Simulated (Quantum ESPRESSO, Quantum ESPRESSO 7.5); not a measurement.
# 1T-SnSSe, 1 layer: a series in biaxial strain

What law, if any, do the results for 1T-SnSSe, 1 layer follow against biaxial strain?

Main program and level: Quantum ESPRESSO 7.5; plane-wave DFT, PBE, GBRV ultrasoft pseudopotentials.

This is a report of a sequence of runs, with most program output left out.

## Step 1: Starting point

The cell holds 3 atoms: 1 Se, 1 Sn and 1 S. Cell: a = 3.785 Å, b = 3.785 Å, c = 17.048 Å, α = 90.0°, β = 90.0°, γ = 120.0°. It derives from SnSSe. Vacuum lies along c.

Set-up: Cell and atoms are first relaxed; each strained cell is then held and the atoms relax in it. A periodic run with 15 Å of vacuum in the starting cell and a dipole correction gives the vacuum levels, and bands follow along a path.

Members -2, -1, 0, 1 and 2 took the same steps and show in the table alone.

This sheet is a model structure: its symmetry is held, and its stability is not tested here.

## Step 2: Variable-cell relaxation of the reference

What the set-up leaves free in this member is relaxed.

File ref.relax.in:

```
&control
  prefix = 'ref.relax'
  outdir = './out'
  pseudo_dir = './pseudo'
  nstep = 80
  forc_conv_thr = 0.0004
  calculation = 'vc-relax'
  etot_conv_thr = 1e-06
/
&system
  ibrav = 0
  nat = 3
  ntyp = 3
  ecutwfc = 50
  ecutrho = 250
  occupations = 'smearing'
  smearing = 'fd'
  degauss = 0.004
/
&electrons
  conv_thr = 1e-09
  mixing_beta = 0.4
  electron_maxstep = 120
  mixing_mode = 'plain'
/
&ions
/
&cell
  cell_dofree = '2Dxy'
  press_conv_thr = 0.3
/
ATOMIC_SPECIES
  Se  78.9710  se_pbe_v1.uspp.F.UPF
  Sn  118.7100  sn_pbe_v1.4.uspp.F.UPF
  S   32.0600  s_pbe_v1.4.uspp.F.UPF
CELL_PARAMETERS angstrom
  3.78500000000000 0.00000000000000 0.00000000000000
  -1.89250000000000 3.27790615332410 0.00000000000000
  0.00000000000000 0.00000000000000 17.04787102000359
ATOMIC_POSITIONS crystal
  Se  0.666666666700 0.333333333300 0.439937631579
  Sn  0.000000000000 0.000000000000 0.507596744418
  S   0.333333333300 0.666666666700 0.560062368421
K_POINTS automatic
  12 12 1 0 0 0
```

Run with:

```console
$ OMP_NUM_THREADS=1 mpirun -n 4 pw.x -nk 4 -in ref.relax.in > ref.relax.out
```

It took 5.6 min on 4 MPI ranks of Arm Neoverse V1, shared host; peak memory 0.72 GiB.

The steps of the relaxation:

```
step  energy less that of the first step (eV)  largest force (eV/Å)  volume (Å³)
   1                                   0.0000                5.2510       211.51
   2                                  -1.3294                3.6086       219.56
   3                                  -2.1019                2.2440       226.16
   4                                  -2.5046                0.7017       232.18
   5                                  -2.5463                0.2698       232.45
   6                                  -2.5750                0.0503       230.82
   7                                  -2.6167                0.2315       226.68
   8                                  -2.6661                0.3881       220.04
   9                                  -2.7105                0.3359       210.27
  10                                  -2.7202                0.1033       208.50
  11                                  -2.7213                0.0151       208.92
  12                                  -2.7213                0.0073       208.94
  13                                  -2.7163                0.0072       208.94
```

```
cell as run  before  after  change
      a (Å)   3.785  3.762  -0.6 %
      b (Å)   3.785  3.762  -0.6 %
```

The atoms that moved most (Å, along periodic axes as changes of fractional coordinates times the final cell, across vacuum about the mean position):

```
atom     dx     dy      dz  length
  S3  0.000  0.000   0.538   0.538
 Se1  0.000  0.000  -0.504   0.504
 Sn2  0.000  0.000  -0.034   0.034
```

The relaxed structure:

```xyz
3
Lattice="3.7619 0.0000 0.0000 -1.8809 3.2579 0.0000 0.0000 0.0000 17.0479" Properties=species:S:1:pos:R:3
Se    1.8809    1.0860    6.9960
Sn    0.0000    0.0000    8.6197
S     0.0000    2.1719   10.0856
```

 The last row is no step: it is a fresh SCF in the final cell with a new plane-wave basis, +5 meV from the row before.

Read from the output:

| Property | Result |
| --- | --- |
| free energy | -3088.7722 eV |
| Fermi energy | -1.232 eV |

## Step 3: Relaxation with pw.x, -4 %

File m0.relax.in:

```
&control
  prefix = 'm0.relax'
  outdir = './out'
  pseudo_dir = './pseudo'
  nstep = 40
  forc_conv_thr = 0.0003
  calculation = 'relax'
  tstress = .true.
/
&system
  ibrav = 0
  nat = 3
  ntyp = 3
  ecutwfc = 50
  ecutrho = 250
  occupations = 'smearing'
  smearing = 'fd'
  degauss = 0.002
/
&electrons
  conv_thr = 1e-09
  mixing_beta = 0.4
  electron_maxstep = 120
  mixing_mode = 'plain'
/
&ions
/
ATOMIC_SPECIES
  Se  78.9710  se_pbe_v1.uspp.F.UPF
  Sn  118.7100  sn_pbe_v1.4.uspp.F.UPF
  S   32.0600  s_pbe_v1.4.uspp.F.UPF
CELL_PARAMETERS angstrom
  3.61141231776000 0.00000000000000 0.00000000000000
  -1.80570615840000 3.12757481088000 0.00000000000000
  0.00000000000000 0.00000000000000 17.04787102000000
ATOMIC_POSITIONS crystal
  Se  0.666666666700 0.333333333300 0.410376054200
  Sn  0.000000000000 0.000000000000 0.505617380500
  S   0.333333333300 0.666666666700 0.591603309700
K_POINTS automatic
  12 12 1 0 0 0
```

Run with:

```console
$ OMP_NUM_THREADS=1 mpirun -n 4 pw.x -nk 4 -in m0.relax.in > m0.relax.out
```

Wall time 99 s (4 MPI ranks); peak memory 0.66 GiB; 6.6 min of CPU time.

Step by step:

```
step  energy less that of the first step (eV)  largest force (eV/Å)
   1                                   0.0000                0.5833
   2                                  -0.0121                0.4346
   3                                  -0.0214                0.2783
   4                                  -0.0279                0.0499
   5                                  -0.0281                0.0011
```

The atoms that moved most (Å):

```
atom     dx     dy      dz  length
 Se1  0.000  0.000  -0.049   0.049
  S3  0.000  0.000   0.049   0.049
```

Final coordinates:

```
Se Sn S
1.0
     3.61141    0.00000    0.00000
    -1.80571    3.12757    0.00000
     0.00000    0.00000   17.04787
Se Sn S
1 1 1
Direct
  0.66667 0.33333 0.40749
  0.00000 0.00000 0.50562
  0.33333 0.66667 0.59448
```

The relaxation lowers the energy by 9 meV an atom.

This step gave:

* free energy: -3088.6277 eV
* Fermi energy: -0.563 eV

## Step 4: Self-consistent run, -4 %

The self-consistent run of this member.

File m0.scf.in:

```
&control
  prefix = 'm0.scf'
  outdir = './out'
  pseudo_dir = './pseudo'
  calculation = 'scf'
  tprnfor = .true.
  tefield = .true.
  dipfield = .true.
/
&system
  ibrav = 0
  nat = 3
  ntyp = 3
  ecutwfc = 40
  ecutrho = 200
  occupations = 'smearing'
  smearing = 'fd'
  degauss = 0.002
  edir = 3
  emaxpos = 0.97
  eopreg = 0.04
  eamp = 0.0
  nbnd = 17
/
&electrons
  conv_thr = 1e-09
  mixing_beta = 0.4
  electron_maxstep = 120
  mixing_mode = 'plain'
/
ATOMIC_SPECIES
  Se  78.9710  se_pbe_v1.uspp.F.UPF
  Sn  118.7100  sn_pbe_v1.4.uspp.F.UPF
  S   32.0600  s_pbe_v1.4.uspp.F.UPF
CELL_PARAMETERS angstrom
  3.61141231776000 0.00000000000000 0.00000000000000
  -1.80570615840000 3.12757481088000 0.00000000000000
  0.00000000000000 0.00000000000000 17.04787102000000
ATOMIC_POSITIONS crystal
  Se  0.666666666700 0.333333333300 0.407488594400
  Sn  0.000000000000 0.000000000000 0.505624506800
  S   0.333333333300 0.666666666700 0.594483643200
K_POINTS automatic
  12 12 1 0 0 0
```

Run with:

```console
$ OMP_NUM_THREADS=1 mpirun -n 4 pw.x -nk 4 -in m0.scf.in > m0.scf.out
```

Wall time 55 s (4 MPI ranks); peak memory 0.56 GiB; 3.7 min of CPU time.

Read from the output:

| Property | Result |
| --- | --- |
| free energy | -3088.5398 eV |
| Fermi energy | -0.5616 eV |
| dipole along the normal | -0.02174 e·Å |
| valence top, on the run's zero | -0.8731 eV |
| conduction bottom, on the run's zero | -0.2502 eV |
| gap by band count | 0.6229 eV |

## Step 5: Electrostatic potential, -4 %

plot_num = 11 writes the bare and Hartree potential, from which vacuum levels or, in a crystal, the mean potential are read.

File m0.pot.in:

```
&inputpp
  prefix = 'm0.scf'
  outdir = './out'
  filplot = 'm0.pot.dat'
  plot_num = 11
/
```

Run with:

```console
$ OMP_NUM_THREADS=1 mpirun -n 4 pp.x -in m0.pot.in > m0.pot.out
```

Run time: 1.1 s. Hardware: 4 MPI ranks; peak memory 0.09 GiB.

Numbers from this step:

* slope of the potential above: 1.14e-4 eV/Å
* upper vacuum line continued to the top atoms, over the valence top: 5.822 eV
* slope of the potential below: -5.37e-5 eV/Å
* lower vacuum line continued to the bottom atoms, over the valence top: 5.474 eV
* vacuum level at the upper face over the valence top of the mesh: 5.822 eV
* vacuum level at the lower face over the valence top of the mesh: 5.474 eV

Electrostatic potential energy of an electron, with the sawtooth; zero at the highest filled level of the SCF mesh. The potential energy, planar mean by z:

```
z (Å)  potential energy, planar mean (eV)
  0.0                                5.56
  0.5                                5.47
  1.0                                5.47
  1.5                                5.47
  2.0                                5.47
  2.5                                5.47
  3.0                                5.47
  3.5                                5.47
  4.0                                5.47
  4.5                                5.44
  5.0                                5.34
  5.5                                4.87
  6.0                                2.79
  6.5                               -5.56
  7.0                               -12.4
  7.5                               -5.75
  8.0                               -6.74
  8.5                               -13.0
  9.0                               -10.4
  9.5                               -5.25
 10.0                               -9.48
 10.5                               -4.95
 11.0                                3.12
 11.5                                5.26
 12.0                                5.70
 12.5                                5.80
 13.0                                5.82
 13.5                                5.82
 14.0                                5.82
 14.5                                5.82
 15.0                                5.82
 15.5                                5.82
 16.0                                5.82
 16.5                                5.82
```

## Step 6: Bands along a path, -4 %

Bands along a path place the edges.

m0.bands.in, as its differences from the input of step 4:

```diff
@@ -1,7 +1,6 @@
 &control
-  prefix = 'm0.scf'
+  prefix = 'm0.bands'
   outdir = './out'
   pseudo_dir = './pseudo'
-  calculation = 'scf'
-  tprnfor = .true.
+  calculation = 'bands'
   tefield = .true.
@@ -22,6 +21,6 @@
   eamp = 0.0
-  nbnd = 17
+  nbnd = 19
 /
 &electrons
-  conv_thr = 1e-09
+  conv_thr = 1e-07
   mixing_beta = 0.4
@@ -42,3 +41,7 @@
   S   0.333333333300 0.666666666700 0.594483643200
-K_POINTS automatic
-  12 12 1 0 0 0
+K_POINTS crystal_b
+4
+  0.0000000000 0.0000000000 0.0000000000 12
+  0.5000000000 0.0000000000 0.0000000000 12
+  0.3333333333 0.3333333333 0.0000000000 12
+  0.0000000000 0.0000000000 0.0000000000 1
```

Run with:

```console
$ cp -r out/m0.scf.save out/m0.bands.save
$ cp out/m0.scf.xml out/m0.bands.xml
$ OMP_NUM_THREADS=1 mpirun -n 4 pw.x -nk 4 -in m0.bands.in > m0.bands.out
```

Wall time 29 s (4 MPI ranks); peak memory 0.31 GiB; 1.9 min of CPU time.

Read from the output:

| Property | Result |
| --- | --- |
| valence top, on the run's zero | -0.8730 eV |
| conduction bottom, on the run's zero | -0.2501 eV |

Band numbers count within the set of bands kept for display. The electronic bands at the labelled points (eV, zero at the highest filled level of the SCF mesh; v1 is the highest filled band, c1 the lowest empty one):

```
  point     v4     v3     v2     v1    c1    c2    c3    c4
      Γ  -1.06  -1.06   0.00   0.00  1.81  3.46  4.90  4.90
halfway  -2.48  -1.99  -1.59  -0.36  1.88  4.05  5.35  5.69
      M  -3.06  -2.66  -1.42  -0.70  0.62  3.93  4.86  5.21
halfway  -3.68  -3.22  -1.49  -1.36  1.36  4.66  4.97  5.59
      K  -4.23  -4.01  -1.64  -1.45  1.55  4.74  4.83  6.55
halfway  -3.40  -2.08  -1.50  -0.99  2.21  4.65  4.86  5.71
      Γ  -1.06  -1.06   0.00   0.00  1.81  3.46  4.90  4.90
```

Along this path the valence top lies at Γ and the conduction bottom at M.

## Step 7: Relaxation with pw.x, -3 %

File m1.relax.in:

```
&control
  prefix = 'm1.relax'
  outdir = './out'
  pseudo_dir = './pseudo'
  nstep = 40
  forc_conv_thr = 0.0003
  calculation = 'relax'
  tstress = .true.
/
&system
  ibrav = 0
  nat = 3
  ntyp = 3
  ecutwfc = 50
  ecutrho = 250
  occupations = 'smearing'
  smearing = 'fd'
  degauss = 0.002
/
&electrons
  conv_thr = 1e-09
  mixing_beta = 0.4
  electron_maxstep = 120
  mixing_mode = 'plain'
/
&ions
/
ATOMIC_SPECIES
  Se  78.9710  se_pbe_v1.uspp.F.UPF
  Sn  118.7100  sn_pbe_v1.4.uspp.F.UPF
  S   32.0600  s_pbe_v1.4.uspp.F.UPF
CELL_PARAMETERS angstrom
  3.64903119607000 0.00000000000000 0.00000000000000
  -1.82451559755000 3.16015371516000 0.00000000000000
  0.00000000000000 0.00000000000000 17.04787102000000
ATOMIC_POSITIONS crystal
  Se  0.666666666700 0.333333333300 0.410376054200
  Sn  0.000000000000 0.000000000000 0.505617380500
  S   0.333333333300 0.666666666700 0.591603309700
K_POINTS automatic
  12 12 1 0 0 0
```

Run with:

```console
$ OMP_NUM_THREADS=1 mpirun -n 4 pw.x -nk 4 -in m1.relax.in > m1.relax.out
```

Elapsed: 99 s, on 4 MPI ranks; peak memory 0.67 GiB; 6.6 min of CPU time.

The steps of the relaxation:

```
step  energy less that of the first step (eV)  largest force (eV/Å)
   1                                   0.0000                0.4190
   2                                  -0.0063                0.3180
   3                                  -0.0113                0.2106
   4                                  -0.0150                0.0526
   5                                  -0.0152                0.0010
```

The atoms that moved most (Å):

```
atom     dx     dy      dz  length
 Se1  0.000  0.000  -0.037   0.037
  S3  0.000  0.000   0.037   0.037
```

Final coordinates:

```
CELL_PARAMETERS angstrom
3.64903 0.00000 0.00000
-1.82452 3.16015 0.00000
0.00000 0.00000 17.04787
ATOMIC_POSITIONS crystal
Se 0.66667 0.33333 0.40821
Sn 0.00000 0.00000 0.50562
S 0.33333 0.66667 0.59376
```

The relaxation lowers the energy by 5 meV an atom.

Read from the output:

| Item | Value |
| --- | --- |
| free energy | -3088.6867 eV |
| Fermi energy | -0.7454 eV |

## Step 8: Self-consistent run, -3 %

File m1.scf.in:

```
&control
  prefix = 'm1.scf'
  outdir = './out'
  pseudo_dir = './pseudo'
  calculation = 'scf'
  tprnfor = .true.
  tefield = .true.
  dipfield = .true.
/
&system
  ibrav = 0
  nat = 3
  ntyp = 3
  ecutwfc = 40
  ecutrho = 200
  occupations = 'smearing'
  smearing = 'fd'
  degauss = 0.002
  edir = 3
  emaxpos = 0.97
  eopreg = 0.04
  eamp = 0.0
  nbnd = 17
/
&electrons
  conv_thr = 1e-09
  mixing_beta = 0.4
  electron_maxstep = 120
  mixing_mode = 'plain'
/
ATOMIC_SPECIES
  Se  78.9710  se_pbe_v1.uspp.F.UPF
  Sn  118.7100  sn_pbe_v1.4.uspp.F.UPF
  S   32.0600  s_pbe_v1.4.uspp.F.UPF
CELL_PARAMETERS angstrom
  3.64903119607000 0.00000000000000 0.00000000000000
  -1.82451559755000 3.16015371516000 0.00000000000000
  0.00000000000000 0.00000000000000 17.04787102000000
ATOMIC_POSITIONS crystal
  Se  0.666666666700 0.333333333300 0.408210664100
  Sn  0.000000000000 0.000000000000 0.505621567800
  S   0.333333333300 0.666666666700 0.593764512500
K_POINTS automatic
  12 12 1 0 0 0
```

Run with:

```console
$ OMP_NUM_THREADS=1 mpirun -n 4 pw.x -nk 4 -in m1.scf.in > m1.scf.out
```

Run time: 61 s. Hardware: 4 MPI ranks; peak memory 0.57 GiB; 4.1 min of CPU time.

Numbers from this step:

```
free energy                          : -3088.5989 eV
Fermi energy                         : -0.744 eV
dipole along the normal              : -0.02194 e·Å
valence top, on the run's zero       : -1.099 eV
conduction bottom, on the run's zero : -0.3930 eV
gap by band count                    : 0.7056 eV
```

## Step 9: Relaxation with pw.x, 3 %

File m7.relax.in:

```
&control
  prefix = 'm7.relax'
  outdir = './out'
  pseudo_dir = './pseudo'
  nstep = 40
  forc_conv_thr = 0.0003
  calculation = 'relax'
  tstress = .true.
/
&system
  ibrav = 0
  nat = 3
  ntyp = 3
  ecutwfc = 50
  ecutrho = 250
  occupations = 'smearing'
  smearing = 'fd'
  degauss = 0.002
/
&electrons
  conv_thr = 1e-09
  mixing_beta = 0.4
  electron_maxstep = 120
  mixing_mode = 'plain'
/
&ions
/
ATOMIC_SPECIES
  Se  78.9710  se_pbe_v1.uspp.F.UPF
  Sn  118.7100  sn_pbe_v1.4.uspp.F.UPF
  S   32.0600  s_pbe_v1.4.uspp.F.UPF
CELL_PARAMETERS angstrom
  3.87474446593000 0.00000000000000 0.00000000000000
  -1.93737223245000 3.35562714084000 0.00000000000000
  0.00000000000000 0.00000000000000 17.04787102000000
ATOMIC_POSITIONS crystal
  Se  0.666666666700 0.333333333300 0.410376054200
  Sn  0.000000000000 0.000000000000 0.505617380500
  S   0.333333333300 0.666666666700 0.591603309700
K_POINTS automatic
  12 12 1 0 0 0
```

Run with:

```console
$ OMP_NUM_THREADS=1 mpirun -n 4 pw.x -nk 4 -in m7.relax.in > m7.relax.out
```

Elapsed: 2.5 min, on 4 MPI ranks; peak memory 0.73 GiB.

Relaxation path:

```
step  energy less that of the first step (eV)  largest force (eV/Å)
   1                                   0.0000                0.3342
   2                                  -0.0039                0.2732
   3                                  -0.0074                0.2061
   4                                  -0.0109                0.1120
   5                                  -0.0123                0.0093
   6                                  -0.0123                0.0050
```

The atoms that moved most (Å):

```
atom     dx     dy      dz  length
 Se1  0.000  0.000   0.038   0.038
  S3  0.000  0.000  -0.038   0.038
```

The relaxed structure:

```xyz
3
Lattice="3.8747 0.0000 0.0000 -1.9374 3.3556 0.0000 0.0000 0.0000 17.0479" Properties=species:S:1:pos:R:3
Se    1.9374    1.1185    7.0345
Sn    0.0000    0.0000    8.6188
S     0.0000    2.2371   10.0481
```

The relaxation lowers the energy by 4 meV an atom.

Numbers from this step:

| Property | Result |
| --- | --- |
| free energy | -3088.7424 eV |
| Fermi energy | -1.678 eV |

(Part 1 of 2 ends here.)

[Logs are printed without paths, hosts, clocks, repeated set-up lines and the standing remarks that a program may print on its own settings, such as how far it seeks lower states.]

[Hosts, paths, dates, database ids (printed as entryN), source tags and the programs' standing remarks are cut or masked in the printed files.]

[Maps of the electrostatic potential energy from the unnamed code leave out the sawtooth potential of an applied field or a dipole correction, so their vacuum need not be flat; planar profiles and work functions include it.]
